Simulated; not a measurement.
# The H-SiC-H chair bilayer (AA) between two gates

Aim: screening and gap of the neutral H-SiC-H chair bilayer (AA) between oppositely charged gates.

Main program and level: unnamed code; plane-wave DFT, PBE-D3(BJ), built-in PAW.

## Step 1: The structure

The cell holds 8 atoms: 4 H, 2 C and 2 Si. Its edges and angles: a = 3.086 Å, b = 3.086 Å, c = 48.027 Å, α = 90.0°, β = 90.0°, γ = 120.0°. Regions: layer 1: H-SiC-H chair, 4 atoms (2 H, 1 C and 1 Si); layer 2: H-SiC-H chair, 4 atoms (2 H, 1 C and 1 Si). Vacuum lies along c.

## Step 2: Relaxing the slab

The starting cell is a guess, so the in-plane lattice and the atoms are relaxed first, with the slab cut off from its images along the normal.

input.yaml reads:

```yaml
crystal:
  lattice:
    - [3.0855, 0.0, 0.0]
    - [-1.54275, 2.6721213834, 0.0]
    - [0.0, 0.0, 48.0266666687]
  atoms:
    - { symbol: H, position: [0.6666666667, 0.3333333333, 0.4112298723] }
    - { symbol: C, position: [0.6666666667, 0.3333333333, 0.4335091616] }
    - { symbol: Si, position: [0.3333333333, 0.6666666667, 0.4464880622] }
    - { symbol: H, position: [0.3333333333, 0.6666666667, 0.4760549694] }
    - { symbol: H, position: [0.6666666667, 0.3333333333, 0.5239450306] }
    - { symbol: C, position: [0.6666666667, 0.3333333333, 0.5462243198] }
    - { symbol: Si, position: [0.3333333333, 0.6666666667, 0.5592032204] }
    - { symbol: H, position: [0.3333333333, 0.6666666667, 0.5887701277] }
  periodic: [true, true, false]
kpoints:
  mp_grid: { grid: [12, 12, 1] }
hamiltonian:
  xc: pbe
  dispersion: d3bj
scf:
  occupations: { method: fermi_dirac, width: 0.05 }
  convergence: { dr2_threshold: 1.0e-09 }
relax:
  f_tol: 0.004
  max_steps: 90
  cell: {}
output:
  write_potential: true
  write_density: true
  volumetric_format: npy
```

Started as:

```bash
$ dft run input.yaml --threads 2 --pin off --max-ram 3072MiB --backend cpu --events-out ev --progress --plain --runs-dir out
```

Numbers of over 12 decimals in the logs are rounded to 6 here.

What it wrote:

```text
Warning: relax.cell: scf.convergence.dr2_threshold = 1e-9 eV is looser than the 2.33074849016e-10 eV advised for a relaxation that steers and ends on the stress (1e-10 eV for each atom of the cell: 8, times the square of relax.cell.stress_2d_tol = 0.05 N/m over 18.5 Å (the atoms' height at the walk's start and 5 Å past either face), 2.699e-2 GPa, over a crystal's default 0.05). What an SCF threshold leaves in a stress goes as its square root, and in the free energy as the threshold itself, and one threshold admits the most on a small cell: [figures from the program's tests cut] Set scf.convergence.dr2_threshold to 2.33074849016e-10 eV or tighter. [rest of the remark cut]
Engine: dft, aarch64-unknown-linux-gnu
Pseudopotentials: kind: paw
Pseudopotential: H, paw, valence charge 1, recommended cutoff 420 eV (normal), H.paw
Pseudopotential: C, paw, valence charge 4, recommended cutoff 420 eV (normal), C.paw
Pseudopotential: Si, paw, valence charge 4, recommended cutoff 420 eV (normal), Si.paw
Functional definition: PBE
  parameter kappa = 0.804
  parameter beta = 0.066725
  exchange = pbe_x(kappa = kappa, mu = beta*pi^2/3)
  correlation = pbe_c(beta = beta)
Crystal: 8 atoms, lattice volume = 395.972 Å³
Basis set: ecut = 420 eV, 7697 PW (Γ), exchange–correlation on 48×48×648 points (8 copies of the dense FFT grid, shifted against one another)
Bands: 18, of which v1, the nominal top of the filled ones, is band 10 counted from 1 (9 counted from 0)
Symmetry: 6 space group operations
Space group: P3m1 (ITA 156), of the structure as read, at distance tolerance 7.3e-5 Å
k-points: 19 of 144 (time reversal used)
Non-local potential: H, projectors of the file, l = 0: 2, l = 1: 1
Non-local potential: C, projectors of the file, l = 0: 2, l = 1: 2, l = 2: 1
Non-local potential: Si, projectors of the file, l = 0: 2, l = 1: 2, l = 2: 2
PAW form: soft (Blöchl's): semilocal exchange-correlation on the pseudo side does not see the compensation charge
PAW one-centre angular grid: H, 110 points (default); XC on 64 Gauss nodes
PAW one-centre angular grid: C, 110 points (default); XC on 64 Gauss nodes
PAW one-centre angular grid: Si, 110 points (default); XC on 64 Gauss nodes
Initial density: superposition of atomic densities (neutral atoms: chi_scale 0, normalization atom), corrected by the library's trained network
Initial wavefunctions: pseudopotential atomic-orbital guess
Functional: x = pbe(κ = 0.804, μ = 0.219515), c = pbe(β = 0.066725)
SCF iter   1: F=—  HF=-1838.615995 eV  |F-HF|=—  |Δ(HF+E_count)|=         —  Δρ=1.66e-3  dr2=3.04e-2  ethr=1.77e-3  ⟨swp⟩=13.0  Hψ=3460  notcnv=0  defer=13
preconditioner: auto → Resta (q_TF=auto, 1.659 Å⁻¹)  ε∞=1.5  [insulator: Δε(μ)=3.224 eV  Ē_g=11.838 eV  σ=0.050 eV  W_gap=1.00  n_scr=24 (ndim 8)  ℏωp=8.3 eV  f_vac=0.759  D(μ)=0.00/eV (n_scr^D=0)  ε∞_Penn≈1.5  vacuum switching on, ρ_ref=1.0e-2 e/Å³]
SCF iter   2: F=—  HF=-1838.609215 eV  |F-HF|=—  |Δ(HF+E_count)|=   6.78e-3  Δρ=6.71e-4  dr2=6.88e-3  ethr=1.52e-4  ⟨swp⟩=4.5  Hψ=840  notcnv=0  defer=55
SCF iter   3: F=—  HF=-1838.608348 eV  |F-HF|=—  |Δ(HF+E_count)|=   8.67e-4  Δρ=4.92e-4  dr2=3.73e-3  ethr=3.44e-5  ⟨swp⟩=5.2  Hψ=814  notcnv=0  defer=58
SCF iter   4: F=—  HF=-1838.607549 eV  |F-HF|=—  |Δ(HF+E_count)|=   7.98e-4  Δρ=1.40e-4  dr2=7.25e-5  ethr=1.87e-5  ⟨swp⟩=3.0  Hψ=678  notcnv=0  defer=42
SCF iter   5: F=—  HF=-1838.607555 eV  |F-HF|=—  |Δ(HF+E_count)|=   5.13e-6  Δρ=4.68e-5  dr2=8.63e-6  ethr=3.63e-7  ⟨swp⟩=3.1  Hψ=631  notcnv=0  defer=42
SCF iter   6: F=—  HF=-1838.607556 eV  |F-HF|=—  |Δ(HF+E_count)|=   1.78e-6  Δρ=1.47e-5  dr2=8.96e-7  ethr=4.31e-8  ⟨swp⟩=2.3  Hψ=499  notcnv=0  defer=42
SCF iter   7: F=—  HF=-1838.607604 eV  |F-HF|=—  |Δ(HF+E_count)|=   4.77e-5  Δρ=3.36e-6  dr2=4.98e-8  ethr=4.48e-9  ⟨swp⟩=3.0  Hψ=591  notcnv=0  defer=42
SCF iter   8: F=—  HF=-1838.607604 eV  |F-HF|=—  |Δ(HF+E_count)|=   2.54e-8  Δρ=1.21e-6  dr2=1.69e-8  ethr=2.49e-10  ⟨swp⟩=3.2  Hψ=591  notcnv=0  defer=42
SCF iter   9: F=-1838.607604 eV  HF=-1838.607604 eV  |F-HF|=1.61e-10  |Δ(HF+E_count)|=   1.58e-9  Δρ=3.98e-7  dr2=6.96e-10  ethr=5.00e-12  ⟨swp⟩=10.2  Hψ=2509  notcnv=0
SCF 1 converged in 9 iterations: F = -1838.607604 eV  dr2 = 6.96e-10
  greatest PAW one-centre occupation: 0.649 electrons in one spin orbital (limit 2), on the C atom at site 5 (counted from 0), in its partial waves of l = 0
relax step   1: F+E_penalty+E_count = -1838.60760409 eV  Δ(F+E_penalty+E_count) = +0.000e0 eV  max|allowed force component| = 2.150e0 eV/Å  Δτ_max = 0.0000 Å  P = +1.254 N/m  Ω = 395.972 Å³  fix = [c, alpha, beta]  reactions: c +0.000 N/m  (9 SCF iters, accepted)
Crystal: 8 atoms, lattice volume = 402.885 Å³
Basis set: ecut = 420 eV, 7829 PW (Γ), exchange–correlation on 48×48×648 points (8 copies of the dense FFT grid, shifted against one another)
Initial density: handed on by an earlier stage of this run
Initial wavefunctions: those handed on with the density
SCF iter   1: F=—  HF=-1838.920228 eV  |F-HF|=—  |Δ(HF+E_count)|=         —  Δρ=1.42e-2  dr2=7.38e-1  ethr=3.10e-3  ⟨swp⟩=10.8  Hψ=2788  notcnv=0  defer=1
preconditioner: auto → Resta (q_TF=auto, 1.654 Å⁻¹)  ε∞=1.5  [insulator: Δε(μ)=2.531 eV  Ē_g=11.488 eV  σ=0.050 eV  W_gap=1.00  n_scr=24 (ndim 8)  ℏωp=8.3 eV  f_vac=0.781  D(μ)=0.00/eV (n_scr^D=0)  ε∞_Penn≈1.5  vacuum switching on, ρ_ref=9.6e-3 e/Å³]
SCF iter   2: F=—  HF=-1838.797849 eV  |F-HF|=—  |Δ(HF+E_count)|=   1.22e-1  Δρ=5.13e-3  dr2=1.37e-1  ethr=3.10e-3  ⟨swp⟩=3.5  Hψ=807  notcnv=0  defer=50
SCF iter   3: F=—  HF=-1838.777879 eV  |F-HF|=—  |Δ(HF+E_count)|=   2.00e-2  Δρ=3.51e-3  dr2=2.96e-2  ethr=6.83e-4  ⟨swp⟩=4.9  Hψ=919  notcnv=0  defer=54
SCF iter   4: F=—  HF=-1838.775985 eV  |F-HF|=—  |Δ(HF+E_count)|=   1.89e-3  Δρ=6.25e-4  dr2=1.19e-3  ethr=1.48e-4  ⟨swp⟩=3.9  Hψ=739  notcnv=0  defer=48
SCF iter   5: F=—  HF=-1838.775937 eV  |F-HF|=—  |Δ(HF+E_count)|=   4.77e-5  Δρ=1.69e-4  dr2=9.73e-5  ethr=5.93e-6  ⟨swp⟩=3.5  Hψ=655  notcnv=0  defer=48
SCF iter   6: F=—  HF=-1838.775966 eV  |F-HF|=—  |Δ(HF+E_count)|=   2.90e-5  Δρ=3.35e-5  dr2=6.77e-6  ethr=4.87e-7  ⟨swp⟩=2.7  Hψ=521  notcnv=0  defer=48
SCF iter   7: F=—  HF=-1838.775964 eV  |F-HF|=—  |Δ(HF+E_count)|=   2.13e-6  Δρ=1.00e-5  dr2=7.75e-7  ethr=3.38e-8  ⟨swp⟩=3.2  Hψ=575  notcnv=0  defer=48
SCF iter   8: F=—  HF=-1838.776012 eV  |F-HF|=—  |Δ(HF+E_count)|=   4.75e-5  Δρ=3.95e-6  dr2=1.06e-7  ethr=3.88e-9  ⟨swp⟩=2.8  Hψ=548  notcnv=0  defer=48
SCF iter   9: F=—  HF=-1838.776012 eV  |F-HF|=—  |Δ(HF+E_count)|=   4.27e-8  Δρ=1.14e-6  dr2=6.39e-9  ethr=5.30e-10  ⟨swp⟩=2.9  Hψ=552  notcnv=0  defer=48
[...]
SCF iter   7: F=—  HF=-1838.804361 eV  |F-HF|=—  |Δ(HF+E_count)|=   1.51e-5  Δρ=1.53e-5  dr2=1.90e-6  ethr=6.67e-8  ⟨swp⟩=3.3  Hψ=614  notcnv=0  defer=53
SCF iter   8: F=—  HF=-1838.804403 eV  |F-HF|=—  |Δ(HF+E_count)|=   4.27e-5  Δρ=6.13e-6  dr2=9.57e-8  ethr=9.51e-9  ⟨swp⟩=2.7  Hψ=506  notcnv=0  defer=53
SCF iter   9: F=—  HF=-1838.804404 eV  |F-HF|=—  |Δ(HF+E_count)|=   2.02e-7  Δρ=1.38e-6  dr2=7.58e-9  ethr=4.79e-10  ⟨swp⟩=3.3  Hψ=642  notcnv=0  defer=53
SCF iter  10: F=-1838.804404 eV  HF=-1838.804404 eV  |F-HF|=3.74e-10  |Δ(HF+E_count)|=   1.20e-8  Δρ=3.05e-7  dr2=3.94e-10  ethr=5.00e-12  ⟨swp⟩=11.4  Hψ=2228  notcnv=0
SCF 3 converged in 10 iterations: F = -1838.804404 eV  dr2 = 3.94e-10
  greatest PAW one-centre occupation: 0.646 electrons in one spin orbital (limit 2), on the C atom at site 5 (counted from 0), in its partial waves of l = 0
relax step   3: F+E_penalty+E_count = -1838.80440367 eV  Δ(F+E_penalty+E_count) = -2.839e-2 eV  max|allowed force component| = 8.315e-2 eV/Å  Δτ_max = 0.1878 Å  P = -0.181 N/m  Ω = 402.094 Å³  energy of the carried Pulay correction = -2.121e-3 eV  fix = [c, alpha, beta]  reactions: c -0.000 N/m  (10 SCF iters, accepted)
[...]
relax step   4: F+E_penalty+E_count = -1838.80481598 eV  Δ(F+E_penalty+E_count) = -4.123e-4 eV  max|allowed force component| = 1.403e-2 eV/Å  Δτ_max = 0.0150 Å  P = -0.141 N/m  Ω = 402.203 Å³  energy of the carried Pulay correction = -2.159e-3 eV  fix = [c, alpha, beta]  reactions: c -0.000 N/m  (8 SCF iters, accepted)
[...]
relax step   5: F+E_penalty+E_count = -1838.80492039 eV  Δ(F+E_penalty+E_count) = -1.044e-4 eV  max|allowed force component| = 2.630e-3 eV/Å  Δτ_max = 0.0035 Å  P = -0.050 N/m  Ω = 401.996 Å³  energy of the carried Pulay correction = -2.088e-3 eV  fix = [c, alpha, beta]  reactions: c -0.000 N/m  (7 SCF iters, accepted)
Initial wavefunctions: pseudopotential atomic-orbital guess (no wavefunctions were taken with the density)
iter 1 solved again at ethr=1.10e-6 eV; its pass at ethr=3.10e-3 eV (dr2=2.20e-4 eV) is discarded
SCF iter   1: F=—  HF=-1838.805691 eV  |F-HF|=—  |Δ(HF+E_count)|=         —  Δρ=6.26e-5  dr2=7.88e-7  ethr=1.10e-6  ⟨swp⟩=4.8  Hψ=4914  notcnv=0
eigensolver tolerance schedule: the retry pair's looser diagonalisation over-reported the residual by 277.48 of it (diagonalisation noise at 0.11 of the residual, at the tolerance the schedule requests for it); recorded, not acted on — ethr = c·dr2/N_el stays at c = 1.0e-1
preconditioner: auto → Resta (q_TF=auto, 1.655 Å⁻¹)  ε∞=1.5  [insulator: Δε(μ)=2.067 eV  Ē_g=11.340 eV  σ=0.050 eV  W_gap=1.00  n_scr=24 (ndim 8)  ℏωp=8.3 eV  f_vac=0.777  D(μ)=0.00/eV (n_scr^D=0)  ε∞_Penn≈1.5  vacuum switching on, ρ_ref=9.3e-3 e/Å³]
SCF iter   2: F=—  HF=-1838.806626 eV  |F-HF|=—  |Δ(HF+E_count)|=   9.35e-4  Δρ=3.14e-5  dr2=1.87e-7  ethr=3.94e-9  ⟨swp⟩=3.6  Hψ=776  notcnv=0
SCF iter   3: F=—  HF=-1838.807103 eV  |F-HF|=—  |Δ(HF+E_count)|=   4.76e-4  Δρ=4.00e-6  dr2=3.70e-8  ethr=9.34e-10  ⟨swp⟩=3.2  Hψ=773  notcnv=0  defer=1
SCF iter   4: F=—  HF=-1838.807124 eV  |F-HF|=—  |Δ(HF+E_count)|=   2.12e-5  Δρ=7.95e-7  dr2=3.62e-9  ethr=1.85e-10  ⟨swp⟩=3.5  Hψ=648  notcnv=0  defer=1
iter 5 met the thresholds in force, and the SCF goes on: an eigenvalue changes by 1.44 meV, over its tolerance of 1.06 meV (output.eigenvalues, Limitations)
SCF iter   5: F=-1838.807125 eV  HF=-1838.807125 eV  |F-HF|=1.93e-7  |Δ(HF+E_count)|=   8.17e-7  Δρ=3.44e-7  dr2=2.27e-10  ethr=5.00e-12  ⟨swp⟩=21.5  Hψ=3492  notcnv=0
SCF iter   6: F=-1838.807125 eV  HF=-1838.807125 eV  |F-HF|=1.31e-10  |Δ(HF+E_count)|=   1.93e-7  Δρ=5.63e-8  dr2=1.32e-11  ethr=1.14e-12  ⟨swp⟩=10.3  Hψ=2441  notcnv=0
SCF 6 converged in 6 iterations: F = -1838.807125 eV  dr2 = 1.32e-11
relax step   6: F+E_penalty+E_count = -1838.80712486 eV  Δ(F+E_penalty+E_count) = -2.204e-3 eV  max|allowed force component| = 1.978e-3 eV/Å  Δτ_max = 0.0000 Å  P = -0.019 N/m  Ω = 401.996 Å³  fix = [c, alpha, beta]  reactions: c -0.000 N/m  stress off target by 1.95e-2 N/m on what of the cell is left free  SCF on the basis re-selected at this cell (its energy is not comparable with the rows above)  (6 SCF iters)
basis re-selected at this cell: Δ(F+E_penalty+E_count) = -2.204e-3 eV, ΔP = +0.030 N/m vs the last step (what re-selecting the basis moved, of the pressure what is left beyond the Pulay correction that the steps carried, after the strain that the cell walked since its last selection, with what the two solves' SCF thresholds leave and, on support functions, any second-order correction that the steps lacked; it is no m [...]
SCF converged after 6 iterations
an eigenvalue changed by more than its tolerance at an iteration that met the thresholds in force, so the SCF went on 1 time: the last check found none over its tolerance
Free energy (F): -1838.807125 eV
Harris-Foulkes:  -1838.807125 eV  (|F-HF|=1.31e-10)
Internal energy: -1838.807125 eV  (E = F + TS)
E sigma→0 (E₀):  -1838.807125 eV
Fermi energy:    -3.473420 eV
--- Per-component energies (eV) ---
  E_band       = -212.124083
  E_kinetic    = 322.669376
  E_local      = -39617.940644  (includes V_loc(G=0)·N_el)
  E_nonlocal   = 111.232035
  E_hartree    = 19627.808866
  E_xc         = -245.074147
  E_vxc        = -262.340874  (∫ρ·V_xc dr)
  E_paw        = -1226.589035  (= ΣΔE_a)
  E_vpaw       = -21.356624  (= ΣTr[D̂ρ^β])
  E_aug_tail   = -0.005172  (compensation charges beyond the density's cutoff)
  E_ewald      = 19189.914832
  E_disp       = -0.823235  (pairwise vdW)
  E_smearing   = -0.000000  (= −TS)
  E_closure    = 0.000000  (closes the sum)
  Σ components = -1838.807125   (vs F -1838.807125, Δ=0.00e0)
--- Forces (eV/Å), atoms counted from 1 ---
  atom   1  H     -0.00000000    -0.00000000    -0.00089862
  atom   2  C      0.00000000     0.00000000     0.00197166
  atom   3  Si    -0.00000000    -0.00000000    -0.00038897
  atom   4  H      0.00000000     0.00000000    -0.00084003
  atom   5  H     -0.00000000    -0.00000000    -0.00084133
  atom   6  C     -0.00000000     0.00000000     0.00197937
  atom   7  Si     0.00000000    -0.00000000    -0.00037969
  atom   8  H      0.00000000     0.00000000    -0.00059407
  max |Σ_I F_I| component: 8.33e-6 eV/Å
--- 2D stress c σ (N/m, compression-positive) ---
       -0.019475       0.000000      -0.000000
        0.000000      -0.019475       0.000000
       -0.000000       0.000000      -0.000000
  P = ½ c Tr σ = -0.0195 N/m
--- Band table (eV; the first three rows and the last of 19) ---
  k-point 0: bands = [... 6 lower, -6.2017, -6.2017, -4.5297, -4.5297, -2.4387 (-2.4387°), -1.5675, -1.0286, -0.3794, ... 4 higher]
  k-point 1: bands = [... 6 lower, -6.6943, -6.3479, -5.0869, -4.6759, -2.3141 (-2.3141°), -1.4249, -0.8880, -0.0978, ... 4 higher]
  k-point 2: bands = [... 6 lower, -6.7217, -6.7073, -6.2796, -5.0354, -1.9606 (-1.9606°), -0.9994, -0.4804, -0.0770, ... 4 higher]
  k-point 18: bands = [... 6 lower, -9.0644, -8.4938, -8.4053, -6.6533, -1.0237, 0.7639, 0.7924, 0.9215, ... 4 higher]
  ° read free of the cell's end (the report's vacuum.weakly_bound_levels)
--- Relaxed structure (5 steps of the walk, 5 accepted, 1 SCFs on fresh bases) ---
  F+E_penalty+E_count = -1838.80712486 eV   max|allowed force component| = 1.978e-3 eV/Å   (the final SCF, on the basis selected at the relaxed cell)
  cell:  # Å, volume = 401.9960 Å³
    - [3.108883, 0, 0]
    - [-1.554441, 2.692371, 0]
    - [0, 0, 48.0266666687]
  atoms:
    - { symbol: H, position: [0.666667, 0.333333, 0.416803] }
    - { symbol: C, position: [0.666667, 0.333333, 0.439836] }
    - { symbol: Si, position: [0.333333, 0.666667, 0.451857] }
    - { symbol: H, position: [0.333333, 0.666667, 0.482959] }
    - { symbol: H, position: [0.666667, 0.333333, 0.517457] }
    - { symbol: C, position: [0.666667, 0.333333, 0.540463] }
    - { symbol: Si, position: [0.333333, 0.666667, 0.552453] }
    - { symbol: H, position: [0.333333, 0.666667, 0.583598] }
```

It took 85 s on 2 threads of Arm Neoverse N1, shared host; peak memory 0.59 GiB.

Relaxation path:

| step | energy less that of the first step (eV) | largest force component (eV/Å) | volume (Å³) |
| --- | --- | --- | --- |
| 1 | 0.0000 | 2.1502 | 395.97 |
| 2 | -0.1684 | 0.5186 | 402.88 |
| 3 | -0.1968 | 0.0832 | 402.09 |
| 4 | -0.1972 | 0.0140 | 402.20 |
| 5 | -0.1973 | 0.0026 | 402.00 |
| 6* | -0.1995 | 0.0020 | 402.00 |

Relaxation steps marked * repeat the geometry before them on a plane-wave basis chosen anew for their cell, so energy and pressure can jump there.

The run keeps the 6 symmetry operations that it works with, so distortions that break them were not tested.

| cell as run | before | after | change |
| --- | --- | --- | --- |
| a (Å) | 3.086 | 3.109 | +0.8 % |
| b (Å) | 3.086 | 3.109 | +0.8 % |

The atoms that moved most (Å, along periodic axes as changes of fractional coordinates times the final cell, across vacuum about the mean position):

| atom | dx | dy | dz | length |
| --- | --- | --- | --- | --- |
| H4 | 0.000 | 0.000 | 0.332 | 0.332 |
| Si7 | 0.000 | 0.000 | -0.324 | 0.324 |
| H5 | 0.000 | 0.000 | -0.312 | 0.312 |
| C2 | 0.000 | 0.000 | 0.304 | 0.304 |
| C6 | 0.000 | 0.000 | -0.277 | 0.277 |
| H1 | 0.000 | 0.000 | 0.268 | 0.268 |
| Si3 | 0.000 | 0.000 | 0.258 | 0.258 |
| H8 | 0.000 | 0.000 | -0.248 | 0.248 |

The relaxed structure:

```cif
data_structure
_symmetry_space_group_name_H-M 'P 1'
_symmetry_Int_Tables_number 1
_cell_length_a 3.1089
_cell_length_b 3.1089
_cell_length_c 48.0267
_cell_angle_alpha 90.000
_cell_angle_beta 90.000
_cell_angle_gamma 120.000
_cell_volume 402.00
loop_
_atom_site_label
_atom_site_type_symbol
_atom_site_fract_x
_atom_site_fract_y
_atom_site_fract_z
_atom_site_occupancy
H1 H 0.66667 0.33333 0.41680 1
C2 C 0.66667 0.33333 0.43984 1
Si3 Si 0.33333 0.66667 0.45186 1
H4 H 0.33333 0.66667 0.48296 1
H5 H 0.66667 0.33333 0.51746 1
C6 C 0.66667 0.33333 0.54046 1
Si7 Si 0.33333 0.66667 0.55245 1
H8 H 0.33333 0.66667 0.58360 1
```

Numbers from this step:

```yaml
gap_on_the_k_mesh: 2.091 eV
```

The lattice constant a goes from 3.086 to 3.109 Å.

(Continued in part 2 of 3.)

[Logs are printed without paths, hosts, clocks, repeated set-up lines and the standing remarks that a program may print on its own settings, such as how far it seeks lower states.]

[Hosts, paths, dates, database ids (printed as entryN), source tags and the programs' standing remarks are cut or masked in the printed files.]

[Maps of the electrostatic potential energy from the program leave out the sawtooth potential of an applied field or a dipole correction, so their vacuum need not be flat; planar profiles and work functions include it.]
